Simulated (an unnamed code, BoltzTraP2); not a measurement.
## Carriers in KLaSe2 (invented, started as CuAu-ordered zincblende)

How do electrons and holes move in KLaSe2 (invented, started as CuAu-ordered zincblende)? Find the band edges, their curvature and the transport coefficients against doping.

Main program and level: unnamed code; DFT PBEsol, scalar-relativistic, plane waves, PAW.

### 1. Set-up

It takes space group P-4m2 (No. 115, tetragonal). Conventional cell: a = 5.226 Å, b = 5.226 Å, c = 7.390 Å, α = 90.00°, β = 90.00°, γ = 90.00°. Nearest to K lie 4 Se at 3.20 Å. La has 4 Se at 3.20 Å nearest. Se has 2 K at 3.20 Å and 2 La at 3.20 Å nearest. Farther neighbours and most contacts between anions are not listed.

Structure file:

```cif
data_structure
_symmetry_space_group_name_H-M 'P 1'
_symmetry_Int_Tables_number 1
_cell_length_a 5.2256
_cell_length_b 5.2256
_cell_length_c 7.3901
_cell_angle_alpha 90.000
_cell_angle_beta 90.000
_cell_angle_gamma 90.000
_cell_volume 201.80
loop_
_atom_site_label
_atom_site_type_symbol
_atom_site_fract_x
_atom_site_fract_y
_atom_site_fract_z
_atom_site_occupancy
K1 K 0.00000 0.00000 0.00000 1
La2 La 0.50000 0.50000 0.50000 1
Se3 Se 0.00000 0.50000 0.25000 1
Se4 Se 0.50000 0.00000 0.75000 1
```

### 2. A first look on a coarse mesh

A cheap first run: it tells metal from semiconductor and sets the mesh and the occupations of what follows.

The input, input.yaml:

```yaml
crystal:
  lattice:
    - [5.22558, 0.0, 0.0]
    - [0.0, 5.22558, 0.0]
    - [0.0, 0.0, 7.39008]
  atoms:
    - { symbol: K, position: [0.0, 0.0, 0.0] }
    - { symbol: La, position: [0.5, 0.5, 0.5] }
    - { symbol: Se, position: [0.0, 0.5, 0.25] }
    - { symbol: Se, position: [0.5, 0.0, 0.75] }
kpoints:
  mp_grid: { grid: [4, 4, 4] }
hamiltonian:
  xc: pbesol
scf:
  occupations: { method: gaussian, width: 0.1 }
output:
  forces: true
  stress: true
  eigenvalues: true
```

Command:

```bash
$ dft run input.yaml --threads 2 --pin off --max-ram 5120MiB --backend cpu --events-out ev --progress --plain --runs-dir out
```

Numbers of over 12 decimals in the logs are rounded to 6 here.

What it wrote:

```text
Engine: dft, x86_64-unknown-linux-gnu
Pseudopotentials: kind: paw
Pseudopotential: K, paw, valence charge 9, recommended cutoff 420 eV (normal), K.paw
Pseudopotential: La, paw, valence charge 11, recommended cutoff 420 eV (normal), La.paw
Pseudopotential: Se, paw, valence charge 16, recommended cutoff 420 eV (normal), Se.paw
Functional definition: PBEsol
  exchange = pbesol_x
  correlation = pbesol_c
Crystal: 4 atoms, lattice volume = 201.799 Å³
Basis set: ecut = 420 eV, 3953 PW (Γ), exchange–correlation on 72×72×100 points (8 copies of the dense FFT grid, shifted against one another)
Bands: 32, of which v1, the nominal top of the filled ones, is band 26 counted from 1 (25 counted from 0)
Symmetry: 8 space group operations
Space group: P-4m2 (ITA 115), of the structure as read, at distance tolerance 5.9e-5 Å
k-points: 18 of 64 (time reversal used)
Non-local potential: K, projectors of the file, l = 0: 3, l = 1: 2, l = 2: 2
Non-local potential: La, projectors of the file, l = 0: 3, l = 1: 2, l = 2: 2, l = 3: 3
Non-local potential: Se, projectors of the file, l = 0: 2, l = 1: 2, l = 2: 3, l = 3: 1
PAW form: soft (Blöchl's): semilocal exchange-correlation on the pseudo side does not see the compensation charge
PAW frozen core: K, regenerated for the run's functional, and the local potential with it (the file was generated under x = pbe(κ = 0.804, μ = 0.219515), c = pbe(β = 0.066725))
PAW frozen core: La, regenerated for the run's functional, and the local potential with it (the file was generated under x = pbe(κ = 0.804, μ = 0.219515), c = pbe(β = 0.066725))
PAW frozen core: Se, regenerated for the run's functional, and the local potential with it (the file was generated under x = pbe(κ = 0.804, μ = 0.219515), c = pbe(β = 0.066725))
PAW one-centre angular grid: K, 110 points (default); XC on 64 Gauss nodes
PAW one-centre angular grid: La, 590 points (default); XC on 64 Gauss nodes
PAW one-centre angular grid: Se, 590 points (default); XC on 64 Gauss nodes
Initial density: superposition of atomic densities (neutral atoms: chi_scale 0, normalization atom), corrected by the library's trained network
Initial wavefunctions: pseudopotential atomic-orbital guess
Functional: x = pbesol(κ = 0.804, μ = 0.123457), c = pbesol(β = 0.046)
SCF iter   1: F=—  HF=-18530.380879 eV  |F-HF|=—  |Δ(HF+E_count)|=         —  Δρ=2.49e-3  dr2=1.49e-2  ethr=1.77e-3  ⟨swp⟩=4.4  Hψ=1981  notcnv=0
preconditioner: auto → Resta (q_TF=auto, 2.176 Å⁻¹)  ε∞=3.0  [insulator: Δε(μ)=1.917 eV  Ē_g=9.847 eV  σ=0.100 eV  W_gap=1.00  n_scr=36 (ndim 8)  ℏωp=13.8 eV  f_vac=0.277  D(μ)=0.00/eV (n_scr^D=0)  ε∞_Penn≈3.0]
SCF iter   2: F=—  HF=-18530.379973 eV  |F-HF|=—  |Δ(HF+E_count)|=   9.06e-4  Δρ=9.32e-4  dr2=2.92e-3  ethr=2.86e-5  ⟨swp⟩=2.0  Hψ=1116  notcnv=0
SCF iter   3: F=—  HF=-18530.381350 eV  |F-HF|=—  |Δ(HF+E_count)|=   1.38e-3  Δρ=5.09e-4  dr2=6.06e-4  ethr=5.61e-6  ⟨swp⟩=2.0  Hψ=684  notcnv=0
SCF iter   4: F=—  HF=-18530.382376 eV  |F-HF|=—  |Δ(HF+E_count)|=   1.03e-3  Δρ=1.80e-4  dr2=1.65e-4  ethr=1.17e-6  ⟨swp⟩=2.0  Hψ=828  notcnv=0
SCF iter   5: F=—  HF=-18530.382612 eV  |F-HF|=—  |Δ(HF+E_count)|=   2.36e-4  Δρ=5.63e-5  dr2=1.46e-5  ethr=3.18e-7  ⟨swp⟩=3.0  Hψ=1032  notcnv=0
SCF iter   6: F=—  HF=-18530.382642 eV  |F-HF|=—  |Δ(HF+E_count)|=   2.96e-5  Δρ=2.39e-5  dr2=1.75e-6  ethr=2.81e-8  ⟨swp⟩=2.0  Hψ=1044  notcnv=0
SCF iter   7: F=-18530.382645 eV  HF=-18530.382644 eV  |F-HF|=8.03e-8  |Δ(HF+E_count)|=   2.67e-6  Δρ=4.45e-6  dr2=4.75e-8  ethr=1.92e-10  ⟨swp⟩=4.8  Hψ=2737  notcnv=0
SCF 1 converged in 7 iterations: F = -18530.382645 eV  dr2 = 4.75e-8
  greatest PAW one-centre occupation: 1.000 electrons in one spin orbital (limit 2), on the Se atom at site 2 (counted from 0), in its partial waves of l = 2
SCF converged after 7 iterations
Free energy (F): -18530.382645 eV
Harris-Foulkes:  -18530.382644 eV  (|F-HF|=8.03e-8)
Internal energy: -18530.382645 eV  (E = F + TS)
E sigma→0 (E₀):  -18530.382645 eV
Fermi energy:    2.845348 eV
--- Per-component energies (eV) ---
  E_band       = -1146.647609
  E_kinetic    = 673.392607
  E_local      = -7707.582338  (includes V_loc(G=0)·N_el)
  E_nonlocal   = -1074.225412
  E_hartree    = 3561.187141
  E_xc         = -473.662657
  E_vxc        = -500.616850  (∫ρ·V_xc dr)
  E_paw        = -9826.988515  (= ΣΔE_a)
  E_vpaw       = 340.010201  (= ΣTr[D̂ρ^β])
  E_aug_tail   = -0.001221  (compensation charges beyond the density's cutoff)
  E_ewald      = -3684.796545
  E_core_change = 2.294295  (= ΣΔE_core)
  E_smearing   = -0.000000  (= −TS)
  E_closure    = -0.000000  (closes the sum)
  Σ components = -18530.382645   (vs F -18530.382645, Δ=0.00e0)
--- Forces (eV/Å), atoms counted from 1 ---
  atom   1  K     -0.00000000     0.00000000     0.00000000
  atom   2  La    -0.00000000     0.00000000     0.00000000
  atom   3  Se    -0.00000000     0.00000000     1.61248329
  atom   4  Se     0.00000000     0.00000000    -1.61248329
  max |Σ_I F_I| component: 2.22e-16 eV/Å
--- Stress (GPa, compression-positive) ---
       -4.796380       0.000000      -0.000000
        0.000000      -4.796380       0.000000
        0.000000       0.000000      -4.491480
  P = ⅓ Tr σ = -4.6947 GPa (-46.947 kbar)
--- Band table (eV; the first three rows and the last of 18) ---
  k-point 0: bands = [... 22 lower, 1.1718, 1.3647, 1.9410, 1.9410, 3.7356, 3.8470, 3.8670, 3.8924, ... 2 higher]
  k-point 1: bands = [... 22 lower, 1.1662, 1.2383, 1.9433, 1.9433, 3.7818, 3.8457, 3.8666, 3.8917, ... 2 higher]
  k-point 2: bands = [... 22 lower, 1.1607, 1.1607, 1.9456, 1.9456, 3.8096, 3.8444, 3.8662, 3.8909, ... 2 higher]
  k-point 17: bands = [... 22 lower, 1.3020, 1.5782, 1.7131, 1.7131, 3.8500, 3.8520, 3.8520, 3.9205, ... 2 higher]
```

The job ended after 2.3 s (2 threads of AMD EPYC 9R45, shared host; peak memory 0.51 GiB).

The column dr2 measures how far the density is from self-consistency, as an energy; F and HF (Harris–Foulkes) agree once it is small.

A gap read on the k-mesh alone can miss the band edges.

Numbers from this step:

```
free energy                         : -18530.3826 eV
pressure                            : -4.695 GPa
energy per atom                     : -4632.5957 eV
volume per atom                     : 50.45 Å³
VBM k                               : 0, 0, -0.5
CBM k                               : 0, 0, 0
gap on the ground-state mesh        : 1.790 eV
direct gap on the ground-state mesh : 1.795 eV
```

Force by atom:

```csv
atom,x (eV/Å),y (eV/Å),z (eV/Å),size
K1,0.00,0.00,0.00,0.00
La2,0.00,0.00,0.00,0.00
Se3,0.00,0.00,1.61,1.61
Se4,0.00,0.00,-1.61,1.61
```

The cell starts stretched (-4.7 GPa), and the mesh shows a gap of 1.79 eV.

### 3. Rough relaxation

The start is far from rest, so a rough relaxation on the coarse mesh comes first.

Edit input.yaml of step 2 so:

```diff
@@ -20 +20,6 @@
   eigenvalues: true
+relax:
+  adjacent_minimum: "off"
+  f_tol: 0.05
+  max_steps: 80
+  cell: { stress_tol: 0.5 }
```

What it wrote:

```text
[...]
Crystal: 4 atoms, lattice volume = 201.799 Å³
Basis set: ecut = 420 eV, 3953 PW (Γ), exchange–correlation on 72×72×100 points (8 copies of the dense FFT grid, shifted against one another)
Bands: 32, of which v1, the nominal top of the filled ones, is band 26 counted from 1 (25 counted from 0)
Symmetry: 8 space group operations
[...]
k-points: 18 of 64 (time reversal used)
[...]
SCF iter   1: F=—  HF=-18530.380879 eV  |F-HF|=—  |Δ(HF+E_count)|=         —  Δρ=2.49e-3  dr2=1.49e-2  ethr=1.77e-3  ⟨swp⟩=4.4  Hψ=1981  notcnv=0
[...]
SCF iter   7: F=-18530.382645 eV  HF=-18530.382644 eV  |F-HF|=8.03e-8  |Δ(HF+E_count)|=   2.67e-6  Δρ=4.45e-6  dr2=4.75e-8  ethr=1.92e-10  ⟨swp⟩=4.8  Hψ=2745  notcnv=0
SCF 1 converged in 7 iterations: F = -18530.382645 eV  dr2 = 4.75e-8
[...]
relax step   1: F+E_penalty+E_count = -18530.38264457 eV  Δ(F+E_penalty+E_count) = +0.000e0 eV  max|allowed force component| = 1.612e0 eV/Å  Δτ_max = 0.0000 Å  P = -4.695 GPa  Ω = 201.799 Å³  (7 SCF iters, dr2 threshold 1.00e-7 eV, accepted)
Crystal: 4 atoms, lattice volume = 188.585 Å³
Basis set: ecut = 420 eV, 3649 PW (Γ), exchange–correlation on 72×72×100 points (8 copies of the dense FFT grid, shifted against one another)
[...]
iter 1 solved again at ethr=4.88e-4 eV; its pass at ethr=3.10e-3 eV (dr2=2.54e-1 eV) is discarded
[...]
SCF iter   8: F=-18531.201885 eV  HF=-18531.201885 eV  |F-HF|=1.68e-7  |Δ(HF+E_count)|=   5.07e-6  Δρ=3.41e-6  dr2=4.23e-8  ethr=7.69e-10  ⟨swp⟩=7.2  Hψ=2727  notcnv=0
SCF 2 converged in 8 iterations: F = -18531.201885 eV  dr2 = 4.23e-8
[...]
relax step   2: F+E_penalty+E_count = -18531.20188520 eV  Δ(F+E_penalty+E_count) = -8.192e-1 eV  max|allowed force component| = 8.327e-1 eV/Å  Δτ_max = 0.1950 Å  P = -3.291 GPa  Ω = 188.585 Å³  energy of the carried Pulay correction = +3.039e-4 eV  (8 SCF iters, dr2 threshold 4.00e-7 eV, accepted)
Crystal: 4 atoms, lattice volume = 169.148 Å³
Basis set: ecut = 420 eV, 3315 PW (Γ), exchange–correlation on 72×72×100 points (8 copies of the dense FFT grid, shifted against one another)
[...]
SCF iter   8: F=-18531.516188 eV  HF=-18531.516188 eV  |F-HF|=1.18e-7  |Δ(HF+E_count)|=   3.94e-6  Δρ=4.05e-6  dr2=5.34e-8  ethr=7.69e-10  ⟨swp⟩=8.9  Hψ=2836  notcnv=0
SCF 3 converged in 8 iterations: F = -18531.516188 eV  dr2 = 5.34e-8
relax step   3: F+E_penalty+E_count = -18531.51618791 eV  Δ(F+E_penalty+E_count) = -3.143e-1 eV  max|allowed force component| = 4.478e-1 eV/Å  Δτ_max = 0.1851 Å  P = +0.612 GPa  Ω = 169.148 Å³  energy of the carried Pulay correction = +7.904e-4 eV  (8 SCF iters, dr2 threshold 4.00e-7 eV, accepted)
[...]
relax step   4: F+E_penalty+E_count = -18531.55120423 eV  Δ(F+E_penalty+E_count) = -3.502e-2 eV  max|allowed force component| = 3.594e-2 eV/Å  Δτ_max = 0.0694 Å  P = -0.369 GPa  Ω = 171.172 Å³  energy of the carried Pulay correction = +7.373e-4 eV  (7 SCF iters, dr2 threshold 4.00e-7 eV, accepted)
[...]
relax step   5: F+E_penalty+E_count = -18531.56475867 eV  Δ(F+E_penalty+E_count) = -1.355e-2 eV  max|allowed force component| = 1.777e-2 eV/Å  Δτ_max = 0.0256 Å  P = -0.180 GPa  Ω = 168.983 Å³  energy of the carried Pulay correction = +7.947e-4 eV  (6 SCF iters, dr2 threshold 4.00e-7 eV, accepted)
[...]
relax step   6: F+E_penalty+E_count = -18531.58020623 eV  Δ(F+E_penalty+E_count) = -1.545e-2 eV  max|allowed force component| = 8.508e-2 eV/Å  Δτ_max = 0.0357 Å  P = +0.172 GPa  Ω = 165.230 Å³  energy of the carried Pulay correction = +8.947e-4 eV  (8 SCF iters, accepted)
[...]
relax step   7: F+E_penalty+E_count = -18531.58455106 eV  Δ(F+E_penalty+E_count) = -4.345e-3 eV  max|allowed force component| = 3.182e-2 eV/Å  Δτ_max = 0.0084 Å  P = +0.200 GPa  Ω = 165.410 Å³  energy of the carried Pulay correction = +8.899e-4 eV  (5 SCF iters, dr2 threshold 4.00e-7 eV, accepted)
Basis set: ecut = 420 eV, 3209 PW (Γ), exchange–correlation on 64×64×108 points (8 copies of the dense FFT grid, shifted against one another)
[...]
SCF iter   7: F=-18531.583773 eV  HF=-18531.583773 eV  |F-HF|=2.02e-9  |Δ(HF+E_count)|=   2.14e-8  Δρ=3.94e-7  dr2=7.07e-10  ethr=7.69e-12  ⟨swp⟩=4.8  Hψ=2323  notcnv=0
SCF 8 converged in 7 iterations: F = -18531.583773 eV  dr2 = 7.07e-10
relax step   8: F+E_penalty+E_count = -18531.58377347 eV  Δ(F+E_penalty+E_count) = +7.776e-4 eV  max|allowed force component| = 3.141e-2 eV/Å  Δτ_max = 0.0000 Å  P = +0.199 GPa  Ω = 165.410 Å³  stress off target by 3.16e-1 GPa  SCF on the basis re-selected at this cell (its energy is not comparable with the rows above)  (7 SCF iters)
basis re-selected at this cell: Δ(F+E_penalty+E_count) = +7.776e-4 eV, ΔP = -0.000 GPa vs the last step (what re-selecting the basis moved, of the pressure what is left beyond the Pulay correction that the steps carried, after the strain that the cell walked since its last selection, with what the two solves' SCF thresholds leave and, on support functions, any second-order correction that the steps lacked; it is no measure of the basis error at this ecutwfc). The dense FFT grid was sized anew with the basis: this SCF ran on 32×32×54 points, the steps before it on 36×36×50, so part of this shift can come from that change (see relax.cell in the input reference). [rest of the remark cut]
SCF converged after 7 iterations
Free energy (F): -18531.583773 eV
[...]
Internal energy: -18531.583773 eV  (E = F + TS)
E sigma→0 (E₀):  -18531.583773 eV
Fermi energy:    4.603216 eV
[...]
--- Forces (eV/Å), atoms counted from 1 ---
  atom   1  K      0.00000000    -0.00000000     0.00000000
  atom   2  La    -0.00000000    -0.00000000    -0.00000000
  atom   3  Se    -0.00000000    -0.00000000     0.03141048
  atom   4  Se    -0.00000000     0.00000000    -0.03141048
  max |Σ_I F_I| component: 1.39e-17 eV/Å
--- Stress (GPa, compression-positive) ---
        0.141088       0.000000       0.000000
        0.000000       0.141088       0.000000
        0.000000       0.000000       0.315555
  P = ⅓ Tr σ = 0.1992 GPa (1.992 kbar)
--- Band table (eV; the first three rows and the last of 18) ---
  k-point 0: bands = [... 22 lower, 2.3027, 2.3027, 3.4236, 3.4236, 5.7798, 6.4863, 6.6567, 6.6982, ... 2 higher]
  k-point 1: bands = [... 22 lower, 2.3117, 2.3117, 3.4064, 3.4064, 5.9779, 6.4855, 6.6561, 6.6992, ... 2 higher]
  k-point 2: bands = [... 22 lower, 2.3210, 2.3210, 3.3891, 3.3891, 6.1925, 6.4987, 6.6555, 6.6985, ... 2 higher]
  k-point 17: bands = [... 22 lower, 2.7435, 2.7776, 3.0654, 3.0654, 6.3000, 6.3000, 6.5711, 6.6309, ... 2 higher]
--- Relaxed structure (7 steps of the walk, 7 accepted, 1 SCFs on fresh bases) ---
  F+E_penalty+E_count = -18531.58377347 eV   max|allowed force component| = 3.141e-2 eV/Å   (the final SCF, on the basis selected at the relaxed cell)
  cell:  # Å, volume = 165.4098 Å³
    - [4.669672, 0, 0]
    - [0, 4.669672, 0.0]
    - [0, 0.0, 7.585575]
  atoms:
    - { symbol: K, position: [0, 0, 3.2863147169821295e-18] }
    - { symbol: La, position: [0.5, 0.5, 0.500000] }
    - { symbol: Se, position: [0, 0.5, 0.284874] }
    - { symbol: Se, position: [0.5, 0, 0.715126] }
```

Run time: 14 s. Hardware: 2 threads; peak memory 0.54 GiB.

The steps of the relaxation:

| step | energy less that of the first step (eV) | largest force component (eV/Å) | pressure (GPa) | volume (Å³) |
| --- | --- | --- | --- | --- |
| 1 | 0.0000 | 1.6125 | -4.69 | 201.80 |
| 2 | -0.8192 | 0.8327 | -3.29 | 188.59 |
| 3 | -1.1335 | 0.4478 | 0.61 | 169.15 |
| 4 | -1.1686 | 0.0359 | -0.37 | 171.17 |
| 5 | -1.1821 | 0.0178 | -0.18 | 168.98 |
| 6 | -1.1976 | 0.0851 | 0.17 | 165.23 |
| 7 | -1.2019 | 0.0318 | 0.20 | 165.41 |
| 8* | -1.2011 | 0.0314 | 0.20 | 165.41 |

Relaxation steps marked * repeat the geometry before them on a plane-wave basis chosen anew for their cell, so energy and pressure can jump there.

The run keeps the 8 symmetry operations that it works with, so distortions that break them were not tested.

```
conventional cell, symmetrised  before  after   change
                         a (Å)   5.226  4.670  -10.6 %
                         b (Å)   5.226  4.670  -10.6 %
                         c (Å)   7.390  7.586   +2.6 %
              volume (Å³/atom)   50.45  41.35  -18.0 %
```

The atoms that moved most (Å, as changes of fractional coordinates times the final cell):

```csv
atom,dx,dy,dz,length
Se4,0.000,0.000,-0.265,0.265
Se3,0.000,0.000,0.265,0.265
```

Final coordinates:

```xyz
4
Lattice="4.6697 0.0000 0.0000 0.0000 4.6697 0.0000 0.0000 0.0000 7.5856" Properties=species:S:1:pos:R:3 pbc="T T T"
K     0.0000    0.0000    0.0000
La    2.3348    2.3348    3.7928
Se    0.0000    2.3348    2.1609
Se    2.3348    0.0000    5.4246
```

Numbers from this step:

| Property | Result |
| --- | --- |
| free energy | -18531.5838 eV |
| pressure | 0.1992 GPa |
| energy per atom | -4632.8959 eV |
| volume per atom | 41.35 Å³ |
| VBM k | 0, 0, 0 |
| gap on the ground-state mesh | 2.356 eV |
| direct gap on the ground-state mesh | 2.356 eV |

The relaxation ends with a largest force component of 0.031 eV/Å and a pressure of 0.20 GPa.

(Part 1 of 4 ends here.)

[Launcher and loader lines and one remark on files are left out of these logs.]

[Logs are printed without paths, hosts, clocks, repeated set-up lines and the standing remarks that a program may print on its own settings, such as how far it seeks lower states.]

[Hosts, paths, dates, database ids (printed as entryN), source tags and the programs' standing remarks are cut or masked in the printed files.]
